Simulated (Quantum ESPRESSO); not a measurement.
# Band extrema and thermoelectric coefficients of AlGaN2 ([0001] superlattice of 2 + 2 bilayers, cell built by hand), part 3 of 7

Wanted: the gap, valleys, effective masses and constant-relaxation-time transport of AlGaN2 ([0001] superlattice of 2 + 2 bilayers, cell built by hand).

Quantum ESPRESSO 7.5; DFT PBEsol, scalar-relativistic, plane waves, GBRV ultrasoft pseudopotentials.

So far, gap on the ground-state mesh (eV): step 2 (a first look on a coarse mesh) 2.73; step 3 (relaxation) 2.72. The relaxed cell has a = 3.147, c = 10.186 Å (conventional setting).

The structure was built from a prototype and need not be the compound's stable phase.

## (4) Ground state

The self-consistent density of the unstrained cell, on which its band runs build.

File scf.in:

```
&CONTROL
  calculation = 'scf'
  prefix      = 'x'
  outdir      = './tmp'
  pseudo_dir  = './pseudo'
  tprnfor     = .true.
  tstress     = .true.
/
&SYSTEM
  ibrav       = 0
  nat         = 8
  ntyp        = 3
  ecutwfc     = 45.0
  ecutrho     = 270.0
  occupations = 'fixed'
  nbnd        = 34
/
&ELECTRONS
  conv_thr         = 1.0d-12
  mixing_beta      = 0.7
  electron_maxstep = 100
/
ATOMIC_SPECIES
 Ga     69.7230  Ga.upf
 Al     26.9815  Al.upf
 N      14.0070  N.upf
CELL_PARAMETERS angstrom
     3.147260835    0.000000000    0.000000000
    -1.573630418    2.725607836    0.000000000
     0.000000000    0.000000000   10.186473753
ATOMIC_POSITIONS crystal
 Ga     0.333333333   0.666666667  -0.003573580
 Ga     0.666666667   0.333333333   0.252428669
 Al     0.333333333   0.666666667   0.501846374
 Al     0.666666667   0.333333333   0.745540454
 N      0.333333333   0.666666667   0.188552451
 N      0.666666667   0.333333333   0.445164408
 N      0.333333333   0.666666667   0.688162608
 N      0.666666667   0.333333333   0.931878617
K_POINTS automatic
 9 9 2 0 0 0
```

On the command line:

```bash
$ OMP_NUM_THREADS=1 mpirun -n 4 pw.x -nk 4 -in scf.in > scf.out
```

Log:

```text
[banner, memory and clock lines left out]
Program PWSCF v.7.5

     Message from routine setup:
     using ibrav=0 with symmetry is DISCOURAGED, use correct ibrav instead

     G-vector sticks info

     bravais-lattice index     =            0
     lattice parameter (alat)  =       5.9475  a.u.
     unit-cell volume          =     589.6802 (a.u.)^3
     number of atoms/cell      =            8
     number of atomic types    =            3
     number of electrons       =        64.00
     number of Kohn-Sham states=           34
     kinetic-energy cutoff     =      45.0000  Ry
     charge density cutoff     =     270.0000  Ry
     scf convergence threshold =      1.0E-12
     mixing beta               =       0.7000
     number of iterations used =            8  plain     mixing
     Exchange-correlation= SLA  PW   PSX  PSC
                           (   1   4  10   8   0   0   0)

     celldm(1)=   5.947461  celldm(2)=   0.000000  celldm(3)=   0.000000
     celldm(4)=   0.000000  celldm(5)=   0.000000  celldm(6)=   0.000000

     crystal axes: (cart. coord. in units of alat)
               a(1) = (   1.000000   0.000000   0.000000 )
               a(2) = (  -0.500000   0.866025   0.000000 )
               a(3) = (   0.000000   0.000000   3.236616 )

     reciprocal axes: (cart. coord. in units 2 pi/alat)
               b(1) = (  1.000000  0.577350 -0.000000 )
               b(2) = (  0.000000  1.154701  0.000000 )
               b(3) = (  0.000000 -0.000000  0.308965 )

     PseudoPot. # 1 for Ga read from file:
     ./pseudo/Ga.upf
     Pseudo is Ultrasoft + core correction, Zval = 19.0
     Using radial grid of  871 points,  6 beta functions with:
                l(1) =   0
                l(2) =   0
                l(3) =   1
                l(4) =   1
                l(5) =   2
                l(6) =   2
     Q(r) pseudized with  8 coefficients,  rinner =    1.250   1.250   1.250
                                                       1.250   1.250

     PseudoPot. # 2 for Al read from file:
     ./pseudo/Al.upf
     Pseudo is Ultrasoft + core correction, Zval =  3.0
     Using radial grid of  893 points,  3 beta functions with:
                l(1) =   0
                l(2) =   1
                l(3) =   2
     Q(r) pseudized with  8 coefficients,  rinner =    0.900   0.900   0.900
                                                       0.900   0.900

     PseudoPot. # 3 for N  read from file:
     ./pseudo/N.upf
     Pseudo is Ultrasoft + core correction, Zval =  5.0
     Using radial grid of  729 points,  4 beta functions with:
                l(1) =   0
                l(2) =   0
                l(3) =   1
                l(4) =   1
     Q(r) pseudized with  8 coefficients,  rinner =    0.900   0.900   0.900

     atomic species   valence    mass     pseudopotential
     Ga               19.00    69.72300     Ga( 1.00)
     Al                3.00    26.98150     Al( 1.00)
     N                 5.00    14.00700     N ( 1.00)

      6 Sym. Ops. (no inversion) found

   Cartesian axes

     site n.     atom                  positions (alat units)
         1        Ga     tau(   1) = (  -0.0000000   0.5773503  -0.0115663  )
         2        Ga     tau(   2) = (   0.5000000   0.2886751   0.8170146  )
         3        Al     tau(   3) = (  -0.0000000   0.5773503   1.6242838  )
         4        Al     tau(   4) = (   0.5000000   0.2886751   2.4130279  )
         5        N      tau(   5) = (  -0.0000000   0.5773503   0.6102718  )
         6        N      tau(   6) = (   0.5000000   0.2886751   1.4408261  )
         7        N      tau(   7) = (  -0.0000000   0.5773503   2.2273179  )
         8        N      tau(   8) = (   0.5000000   0.2886751   3.0161329  )

     number of k points=    24
                       cart. coord. in units 2pi/alat
        k(    1) = (   0.0000000   0.0000000   0.0000000), wk =   0.0123457
        k(    2) = (   0.0000000   0.0000000  -0.1544824), wk =   0.0123457
        k(    3) = (   0.0000000   0.1283001   0.0000000), wk =   0.0740741
        k(    4) = (   0.0000000   0.1283001  -0.1544824), wk =   0.0740741
        k(    5) = (   0.0000000   0.2566001   0.0000000), wk =   0.0740741
        k(    6) = (   0.0000000   0.2566001  -0.1544824), wk =   0.0740741
        k(    7) = (   0.0000000   0.3849002   0.0000000), wk =   0.0740741
        k(    8) = (   0.0000000   0.3849002  -0.1544824), wk =   0.0740741
        k(    9) = (   0.0000000   0.5132002   0.0000000), wk =   0.0740741
        k(   10) = (   0.0000000   0.5132002  -0.1544824), wk =   0.0740741
        k(   11) = (   0.1111111   0.1924501   0.0000000), wk =   0.0740741
        k(   12) = (   0.1111111   0.1924501  -0.1544824), wk =   0.0740741
        k(   13) = (   0.1111111   0.3207501   0.0000000), wk =   0.1481481
        k(   14) = (   0.1111111   0.3207501  -0.1544824), wk =   0.1481481
        k(   15) = (   0.1111111   0.4490502   0.0000000), wk =   0.1481481
        k(   16) = (   0.1111111   0.4490502  -0.1544824), wk =   0.1481481
        k(   17) = (   0.1111111   0.5773503   0.0000000), wk =   0.0740741
        k(   18) = (   0.1111111   0.5773503  -0.1544824), wk =   0.0740741
        k(   19) = (   0.2222222   0.3849002   0.0000000), wk =   0.0740741
        k(   20) = (   0.2222222   0.3849002  -0.1544824), wk =   0.0740741
        k(   21) = (   0.2222222   0.5132002   0.0000000), wk =   0.1481481
        k(   22) = (   0.2222222   0.5132002  -0.1544824), wk =   0.1481481
        k(   23) = (   0.3333333   0.5773503   0.0000000), wk =   0.0246914
        k(   24) = (   0.3333333   0.5773503  -0.1544824), wk =   0.0246914

     Dense  grid:    44261 G-vectors     FFT dimensions: (  32,  32, 108)

     Smooth grid:    24011 G-vectors     FFT dimensions: (  25,  25,  90)

     Initial potential from superposition of free atoms

     starting charge      61.9953, renormalised to      64.0000
     Starting wfcs are   48 randomized atomic wfcs

     per-process dynamical memory:    47.0 Mb

     Self-consistent Calculation

     iteration #  1     ecut=    45.00 Ry     beta= 0.70
     Davidson diagonalization with overlap
     ethr =  1.00E-02,  avg # of iterations =  2.2

     total energy              =    -920.94903604 Ry
     estimated scf accuracy    <       6.25268803 Ry

     iteration #  2     ecut=    45.00 Ry     beta= 0.70
     Davidson diagonalization with overlap
     ethr =  9.77E-03,  avg # of iterations =  3.4

     total energy              =    -922.26569237 Ry
     estimated scf accuracy    <       8.68538285 Ry

     iteration #  3     ecut=    45.00 Ry     beta= 0.70
     Davidson diagonalization with overlap
[...]
iteration # 11     ecut=    45.00 Ry     beta= 0.70
     Davidson diagonalization with overlap
     ethr =  1.27E-08,  avg # of iterations =  2.3

     total energy              =    -924.27848314 Ry
     estimated scf accuracy    <       0.00000117 Ry

     iteration # 12     ecut=    45.00 Ry     beta= 0.70
     Davidson diagonalization with overlap
     ethr =  1.82E-09,  avg # of iterations =  2.2

     total energy              =    -924.27848326 Ry
     estimated scf accuracy    <       0.00000016 Ry

     iteration # 13     ecut=    45.00 Ry     beta= 0.70
     Davidson diagonalization with overlap
     ethr =  2.47E-10,  avg # of iterations =  2.9

     total energy              =    -924.27848329 Ry
     estimated scf accuracy    <       0.00000003 Ry

     iteration # 14     ecut=    45.00 Ry     beta= 0.70
     Davidson diagonalization with overlap
     ethr =  4.42E-11,  avg # of iterations =  2.3

     total energy              =    -924.27848330 Ry
     estimated scf accuracy    <          4.2E-09 Ry

     iteration # 15     ecut=    45.00 Ry     beta= 0.70
     Davidson diagonalization with overlap
     ethr =  6.50E-12,  avg # of iterations =  3.2

     total energy              =    -924.27848330 Ry
     estimated scf accuracy    <          3.7E-10 Ry

     iteration # 16     ecut=    45.00 Ry     beta= 0.70
     Davidson diagonalization with overlap
     ethr =  5.74E-13,  avg # of iterations =  3.5

     total energy              =    -924.27848330 Ry
     estimated scf accuracy    <          1.9E-11 Ry

     iteration # 17     ecut=    45.00 Ry     beta= 0.70
     Davidson diagonalization with overlap
     ethr =  1.00E-13,  avg # of iterations =  2.7

     total energy              =    -924.27848330 Ry
     estimated scf accuracy    <          5.9E-12 Ry

     iteration # 18     ecut=    45.00 Ry     beta= 0.70
     Davidson diagonalization with overlap
     ethr =  1.00E-13,  avg # of iterations =  1.2

     End of self-consistent calculation

          k = 0.0000 0.0000 0.0000 (  3029 PWs)   bands (ev):

   -83.2562 -83.2506 -83.2506 -83.1497 -83.1463 -83.1463  -6.6866  -6.0535
    -5.8892  -4.9901  -4.1427  -4.1427  -4.0212  -4.0212  -3.9278  -3.8509
    -3.8509  -3.7263  -3.7263  -2.9792   2.3205   5.3312   5.4099   7.8529
     7.8529   8.2407   8.2407   8.6410   8.6410   8.9741   9.1396   9.1396
    11.8566  13.7692

          k = 0.0000 0.0000-0.1545 (  3042 PWs)   bands (ev):

   -83.2560 -83.2507 -83.2507 -83.1495 -83.1465 -83.1465  -6.5896  -6.3225
    -5.7334  -4.9587  -4.1427  -4.1427  -4.0212  -4.0212  -3.8509  -3.8509
    -3.8105  -3.7263  -3.7263  -3.1590   2.9583   3.6496   7.3111   7.8745
     7.8745   7.9064   8.1836   8.1836   8.6952   8.6952   9.1212   9.1212
    12.6317  13.2152

          k = 0.0000 0.1283 0.0000 (  3015 PWs)   bands (ev):

   -83.2559 -83.2508 -83.2505 -83.1494 -83.1465 -83.1463  -6.5541  -5.9684
    -5.7831  -4.9085  -4.1192  -4.1175  -4.0136  -3.9966  -3.9182  -3.8522
    -3.8105  -3.7456  -3.7262  -2.8930   2.5033   5.2960   5.3785   7.1658
     7.6667   7.7059   7.9854   8.1341   8.3046   8.4372   8.8833   9.0091
    12.6182  14.3847

          k = 0.0000 0.1283-0.1545 (  3022 PWs)   bands (ev):

   -83.2558 -83.2509 -83.2506 -83.1493 -83.1467 -83.1464  -6.4683  -6.1920
    -5.6691  -4.8777  -4.1193  -4.1192  -4.0100  -3.9967  -3.8875  -3.8522
    -3.7556  -3.7262  -3.7124  -3.0625   3.0865   3.7792   6.9689   7.1796
     7.3935   7.6714   7.7001   8.0267   8.4241   8.5474   8.6690   8.9729
    13.1126  13.7473

          k = 0.0000 0.2566 0.0000 (  3015 PWs)   bands (ev):

[...]
13.7240  14.8207

          k = 0.0000 0.2566-0.1545 (  3012 PWs)   bands (ev):

[...]
13.7154  14.3462

          k = 0.0000 0.3849 0.0000 (  3009 PWs)   bands (ev):

[...]
14.0731  14.2112

          k = 0.0000 0.3849-0.1545 (  3012 PWs)   bands (ev):

[...]
13.6654  14.1268

          k = 0.0000 0.5132 0.0000 (  3013 PWs)   bands (ev):

[...]
13.6893  13.7268

          k = 0.0000 0.5132-0.1545 (  3002 PWs)   bands (ev):

[...]
13.2925  13.8981

          k = 0.1111 0.1925 0.0000 (  3035 PWs)   bands (ev):

[...]
13.5172  14.9839

          k = 0.1111 0.1925-0.1545 (  3022 PWs)   bands (ev):

[...]
13.6874  14.3723

          k = 0.1111 0.3208 0.0000 (  3017 PWs)   bands (ev):

[...]
14.3939  14.8740

          k = 0.1111 0.3208-0.1545 (  3008 PWs)   bands (ev):

[...]
14.1508  14.7130

          k = 0.1111 0.4491 0.0000 (  3009 PWs)   bands (ev):

[...]
14.2770  14.3476

          k = 0.1111 0.4491-0.1545 (  2994 PWs)   bands (ev):

[...]
13.8915  14.4144

          k = 0.1111 0.5774 0.0000 (  2978 PWs)   bands (ev):

[...]
14.0883  14.1052

          k = 0.1111 0.5774-0.1545 (  3010 PWs)   bands (ev):

[...]
13.6281  14.2415

          k = 0.2222 0.3849 0.0000 (  3002 PWs)   bands (ev):

[...]
14.8395  14.9587

          k = 0.2222 0.3849-0.1545 (  2996 PWs)   bands (ev):

[...]
14.8946  14.9696

          k = 0.2222 0.5132 0.0000 (  2992 PWs)   bands (ev):

[...]
14.2408  14.9997

          k = 0.2222 0.5132-0.1545 (  2990 PWs)   bands (ev):

[...]
14.3803  14.8439

          k = 0.3333 0.5774 0.0000 (  2964 PWs)   bands (ev):

   -83.2557 -83.2512 -83.2511 -83.1493 -83.1470 -83.1469  -5.6992  -5.4119
    -4.7215  -4.0623  -3.9605  -3.9036  -3.8971  -3.8495  -3.8160  -3.7751
    -3.7635  -3.2021  -2.0940  -2.0389   3.1784   3.2096   3.8388   4.5722
     4.6113   4.8751   4.9031   6.2173   6.2501   6.3719   7.8212   7.8252
    13.8923  15.7663

          k = 0.3333 0.5774-0.1545 (  2958 PWs)   bands (ev):

   -83.2557 -83.2512 -83.2511 -83.1492 -83.1470 -83.1469  -5.6991  -5.4116
    -4.7222  -4.0623  -3.9725  -3.9036  -3.8724  -3.8495  -3.8157  -3.7885
    -3.7635  -3.2022  -2.0944  -2.0385   3.2844   3.3183   4.0536   4.1934
     4.2676   4.2929   5.7891   5.9257   6.9745   7.0572   7.1643   7.2297
    14.5176  14.9186

     highest occupied, lowest unoccupied level (ev):     9.1396   11.8566

!    total energy              =    -924.27848330 Ry
     estimated scf accuracy    <          9.1E-13 Ry

     The total energy is the sum of the following terms:
     one-electron contribution =   -1054.16637779 Ry
     hartree contribution      =     560.85985465 Ry
     xc contribution           =    -126.53441234 Ry
     ewald contribution        =    -304.43754782 Ry

     convergence has been achieved in  18 iterations

     Forces acting on atoms (cartesian axes, Ry/au):

     atom    1 type  1   force =     0.00000000    0.00000000    0.00000742
     atom    2 type  1   force =     0.00000000    0.00000000   -0.00000507
     atom    3 type  2   force =     0.00000000   -0.00000000   -0.00000073
     atom    4 type  2   force =     0.00000000    0.00000000   -0.00001401
     atom    5 type  3   force =     0.00000000   -0.00000000    0.00001290
     atom    6 type  3   force =     0.00000000    0.00000000    0.00000809
     atom    7 type  3   force =     0.00000000   -0.00000000   -0.00000775
     atom    8 type  3   force =     0.00000000    0.00000000   -0.00000085

     Total force =     0.000024     Total SCF correction =     0.000005
     SCF correction compared to forces is large: reduce conv_thr to get better values

     Computing stress (Cartesian axis) and pressure

          total   stress  (Ry/bohr**3)                   (kbar)     P=       -0.04
  -0.00000018  -0.00000000   0.00000000           -0.03       -0.00        0.00
  -0.00000000  -0.00000018   0.00000000           -0.00       -0.03        0.00
   0.00000000   0.00000000  -0.00000037            0.00        0.00       -0.05

     XML data file, charge density, pseudopotentials, collected wavefunctions
```

Wall time 24 s (4 MPI ranks of Arm Neoverse V1, shared host); peak memory 0.11 GiB; 96 s of CPU time.

This step gave:

| Quantity | Value |
| --- | --- |
| pressure | -0.003667 GPa |

At this level the gap is 2.72 eV on the k-mesh of the self-consistent run, which can miss the band edges.

[end of part 3 of 7]

[Launcher and loader lines and one remark on files are left out of these logs.]

[Logs are printed without paths, hosts, clocks, repeated set-up lines and the standing remarks that a program may print on its own settings, such as how far it seeks lower states.]

[Hosts, paths, dates, database ids (printed as entryN), source tags and the programs' standing remarks are cut or masked in the printed files.]
